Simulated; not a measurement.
# RuAl/GaN/RuAl: point defects in the barrier, part 7 of 7

Wanted: T(E) and conductance of RuAl/GaN/RuAl with and without defects. Both electrodes are RuAl B2(001) sqrt2 x sqrt2; the barrier is GaN rock salt(001) sqrt2 x sqrt2 (non-polar). In the first transport cell, after relaxation, the nearest pair of electrode and barrier is Ru–N at 2.16 Å, along the normal, at the lower face and Ru–N at 2.16 Å, along the normal, at the upper one. The defect repeats every 4.2 Å in its plane, so the defects form a dense ordered sheet. All share a net of side 4.243 Å, which strains the lower electrode by +0.0 % and the barrier by -0.6 %, against typed lattice constants near PBE's. The first steps treat the bulk electrodes alone.

PBE DFT, plane waves, PAW files (the session's first sound run).

So far, transmission at the Fermi level (a spin, zone mean): step 4 (T(E) of the junction, 76 atoms, inserted clean, spin none) 0.0752; step 5 (conductance, 76 atoms, inserted clean, spin none) 0.0449; step 10 (transmission over a wide range of energy, inserted Ga vacancy in the middle …) 0.0577; step 11 (conductance, inserted Ga vacancy in the middle, gap between the electrodes …) 0.0584.

The structure was built from a prototype and need not be the compound's stable phase.

**13. A repeat with changed settings**

This step: PBE DFT, plane waves, PAW files; ballistic transmission by layer matching between semi-infinite leads; changed: output.transmission.e_range = [-0.1, 0.1], output.transmission.de = 0.1, output.transmission.kmesh = [2, 2].

System of this step: RuAl/GaN/RuAl. The cell holds 76 atoms: 32 Ru, 28 Al, 8 N and 8 Ga. Its edges and angles: a = 4.243 Å, b = 4.243 Å, c = 66.749 Å, α = 90.0°, β = 90.0°, γ = 90.0°. Regions: left electrode, 30 atoms (16 Ru and 14 Al); barrier, 16 atoms (8 N and 8 Ga); right electrode, 30 atoms (16 Ru and 14 Al). Vacuum lies along c.

This run repeats an earlier one, its twin (the spectrum run, 4 atomic planes between the electrodes, clean), with three settings changed (output.transmission.kmesh, output.transmission.e_range, output.transmission.de; files written aside). It is meant to test whether the mesh across the current is converged and what the energy window and step decide. Where the input is shown as a difference, that is against the step before, not the twin.

input.yaml reads:

```yaml
crystal:
  lattice:
    - [4.243, 0.0, 0.0]
    - [0.0, 4.243, 0.0]
    - [0.0, 0.0, 66.7493240138]
  atoms:
    - { symbol: Ru, position: [0.0, 0.0, 0.1048699759] }
    - { symbol: Ru, position: [0.5, 0.5, 0.1048699759] }
    - { symbol: Al, position: [0.5, 0.0, 0.1274051373] }
    - { symbol: Al, position: [0.0, 0.5, 0.1274051373] }
    - { symbol: Ru, position: [0.0, 0.0, 0.1499402987] }
    - { symbol: Ru, position: [0.5, 0.5, 0.1499402987] }
    - { symbol: Al, position: [0.5, 0.0, 0.1724754602] }
    - { symbol: Al, position: [0.0, 0.5, 0.1724754602] }
    - { symbol: Ru, position: [0.0, 0.0, 0.1950106216] }
    - { symbol: Ru, position: [0.5, 0.5, 0.1950106216] }
    - { symbol: Al, position: [0.5, 0.0, 0.217545783] }
    - { symbol: Al, position: [0.0, 0.5, 0.217545783] }
    - { symbol: Ru, position: [0.0, 0.0, 0.2400809445] }
    - { symbol: Ru, position: [0.5, 0.5, 0.2400809445] }
    - { symbol: Al, position: [0.5, 0.0, 0.2626161059] }
    - { symbol: Al, position: [0.0, 0.5, 0.2626161059] }
    - { symbol: Ru, position: [0.0, 0.0, 0.2851512673] }
    - { symbol: Ru, position: [0.5, 0.5, 0.2851512673] }
    - { symbol: Al, position: [0.5, 0.0, 0.3076864288] }
    - { symbol: Al, position: [0.0, 0.5, 0.3076864288] }
    - { symbol: Ru, position: [0.0, 0.0, 0.3302215902] }
    - { symbol: Ru, position: [0.5, 0.5, 0.3302215902] }
    - { symbol: Al, position: [0.5, 0.0, 0.3527567516] }
    - { symbol: Al, position: [0.0, 0.5, 0.3527567516] }
    - { symbol: Ru, position: [0.0, 0.0, 0.375291913] }
    - { symbol: Ru, position: [0.5, 0.5, 0.375291913] }
    - { symbol: Al, position: [0.5, 0.0, 0.3978270745] }
    - { symbol: Al, position: [0.0, 0.5, 0.3978270745] }
    - { symbol: Ru, position: [0.0, 0.0, 0.4199184931] }
    - { symbol: Ru, position: [0.5, 0.5, 0.4199184931] }
    - { symbol: "N", position: [0.0, 0.0, 0.4522237771] }
    - { symbol: "N", position: [0.5, 0.5, 0.4522237771] }
    - { symbol: Ga, position: [0.5, 0.0, 0.4500384808] }
    - { symbol: Ga, position: [0.0, 0.5, 0.4500384808] }
    - { symbol: "N", position: [0.5, 0.0, 0.4837160816] }
    - { symbol: "N", position: [0.0, 0.5, 0.4837160816] }
    - { symbol: Ga, position: [0.0, 0.0, 0.484039896] }
    - { symbol: Ga, position: [0.5, 0.5, 0.484039896] }
    - { symbol: "N", position: [0.0, 0.0, 0.51628378] }
    - { symbol: "N", position: [0.5, 0.5, 0.51628378] }
    - { symbol: Ga, position: [0.5, 0.0, 0.5159599491] }
    - { symbol: Ga, position: [0.0, 0.5, 0.5159599491] }
    - { symbol: "N", position: [0.5, 0.0, 0.547776104] }
    - { symbol: "N", position: [0.0, 0.5, 0.547776104] }
    - { symbol: Ga, position: [0.0, 0.0, 0.5499613732] }
    - { symbol: Ga, position: [0.5, 0.5, 0.5499613732] }
    - { symbol: Ru, position: [0.5, 0.0, 0.5800814549] }
    - { symbol: Ru, position: [0.0, 0.5, 0.5800814549] }
    - { symbol: Al, position: [0.0, 0.0, 0.6021729255] }
    - { symbol: Al, position: [0.5, 0.5, 0.6021729255] }
    - { symbol: Ru, position: [0.5, 0.0, 0.624708087] }
    - { symbol: Ru, position: [0.0, 0.5, 0.624708087] }
    - { symbol: Al, position: [0.0, 0.0, 0.6472432484] }
    - { symbol: Al, position: [0.5, 0.5, 0.6472432484] }
    - { symbol: Ru, position: [0.5, 0.0, 0.6697784098] }
    - { symbol: Ru, position: [0.0, 0.5, 0.6697784098] }
    - { symbol: Al, position: [0.0, 0.0, 0.6923135712] }
    - { symbol: Al, position: [0.5, 0.5, 0.6923135712] }
    - { symbol: Ru, position: [0.5, 0.0, 0.7148487327] }
    - { symbol: Ru, position: [0.0, 0.5, 0.7148487327] }
    - { symbol: Al, position: [0.0, 0.0, 0.7373838941] }
    - { symbol: Al, position: [0.5, 0.5, 0.7373838941] }
    - { symbol: Ru, position: [0.5, 0.0, 0.7599190555] }
    - { symbol: Ru, position: [0.0, 0.5, 0.7599190555] }
    - { symbol: Al, position: [0.0, 0.0, 0.782454217] }
    - { symbol: Al, position: [0.5, 0.5, 0.782454217] }
    - { symbol: Ru, position: [0.5, 0.0, 0.8049893784] }
    - { symbol: Ru, position: [0.0, 0.5, 0.8049893784] }
    - { symbol: Al, position: [0.0, 0.0, 0.8275245398] }
    - { symbol: Al, position: [0.5, 0.5, 0.8275245398] }
    - { symbol: Ru, position: [0.5, 0.0, 0.8500597013] }
    - { symbol: Ru, position: [0.0, 0.5, 0.8500597013] }
    - { symbol: Al, position: [0.0, 0.0, 0.8725948627] }
    - { symbol: Al, position: [0.5, 0.5, 0.8725948627] }
    - { symbol: Ru, position: [0.5, 0.0, 0.8951300241] }
    - { symbol: Ru, position: [0.0, 0.5, 0.8951300241] }
kpoints:
  mp_grid: { grid: [6, 6, 1] }
scf:
  occupations: { method: fermi_dirac, width: 0.1 }
  max_iter: 150
hamiltonian:
  xc: pbe
output:
  transmission:
    kmesh: [2, 2]
    e_range: [-0.1, 0.1]
    de: 0.1
    leads: [[12, 16], [60, 64]]
  dos: { projected: true, e_range: [-6, 5], de: 0.05 }
  write_potential: true
  write_density: true
  volumetric_format: npy
```

The run is started by

```console
dft run input.yaml --threads 8 --pin off --max-ram 40960MiB --backend cuda --events-out ev --progress --plain --runs-dir out
```

Output:

```text
[...]
SCF 1 converged in 9 iterations: F = -236528.010516 eV  dr2 = 7.65e-8
[...]
SCF converged after 9 iterations
[...]
--- Transmission ---
  basis      : 161 plane waves across, 62 finite elements along
  points     : 3, standing for a mesh of 2 x 2
  on the GPU : 3 of these points
[...]
channels       : 2.750000e0 a spin
[...]
channels       : 2.750000e0 a spin
[...]
junction   : crystal 0 to crystal 1, 17.48 to 49.17 Å
    transmission   : 1.611904e-3 a spin
[...]
```

Elapsed: 5.2 s, on 1 × NVIDIA GB200 with 8 threads of Arm Neoverse V2, shared host; peak memory 4.8 GiB; 15 s of CPU time.

Residual by cycle:

cycle, log10 residual and a bar from the least value:
```
        1        2.0 ##############################
        2       -1.1 ####################
        3       -1.4 ###################
        4       -2.3 ################
        5       -3.2 #############
        6       -4.3 #########
        7       -5.1 ######
        8       -6.2 ###
        9       -7.1
```

The run finished with changed settings (output.transmission.e_range = [-0.1, 0.1], output.transmission.de = 0.1 and output.transmission.kmesh = [2, 2]); it serves as a test.

The transmission at the Fermi level, both spins, is 0.00322 against 0.150 in the twin: a change of -98 %, at 0.13 times the CPU time.

The two runs compared:

| quantity | this run | sound run | difference |
| --- | --- | --- | --- |
| transmission at the Fermi level (a spin, zone mean) | 0.0016119 | 0.075228 | -0.0736 |
| channels of the lower lead | 2.75 | 2.9219 | -0.172 |
| channels of the upper lead | 2.75 | 2.9219 | -0.172 |

One result that differs is the transmission at the Fermi level (a spin, zone mean), 0.00161 against 0.0752.

**14. Summary of results**

```json
{
  "conductance, clean": "2.3e13 S/m²",
  "conductance, Mn on Ga in the middle": "3.5e13 S/m²",
  "conductance, Ga vacancy in the middle": "3.3e13 S/m²"
}
```

**Reading.** With Mn on Ga in the middle the conductance is 1.5 times that of the clean junction, a change inside the error estimates. With Ga vacancy in the middle the conductance is 1.4 times that of the clean junction, a change inside the error estimates. The program's largest error estimate on these conductances is 176 %, from the leads' potential steps, in the run that gave 2.3e13 S/m², so that value may be off by a large factor, and what is derived from it shares the doubt. No spin-orbit coupling, phonons, disorder or image charges enter; the interfaces are ordered, one cell wide and lattice-matched by strain. Semilocal gaps are too small, which can bring a band edge of the barrier nearer to the Fermi level than it is. One defect in so small a cell is a dense ordered array, not an isolated defect.

[Logs are printed without paths, hosts, clocks, repeated set-up lines and the standing remarks that a program may print on its own settings, such as how far it seeks lower states.]

[Hosts, paths, dates, database ids (printed as entryN), source tags and the programs' standing remarks are cut or masked in the printed files.]
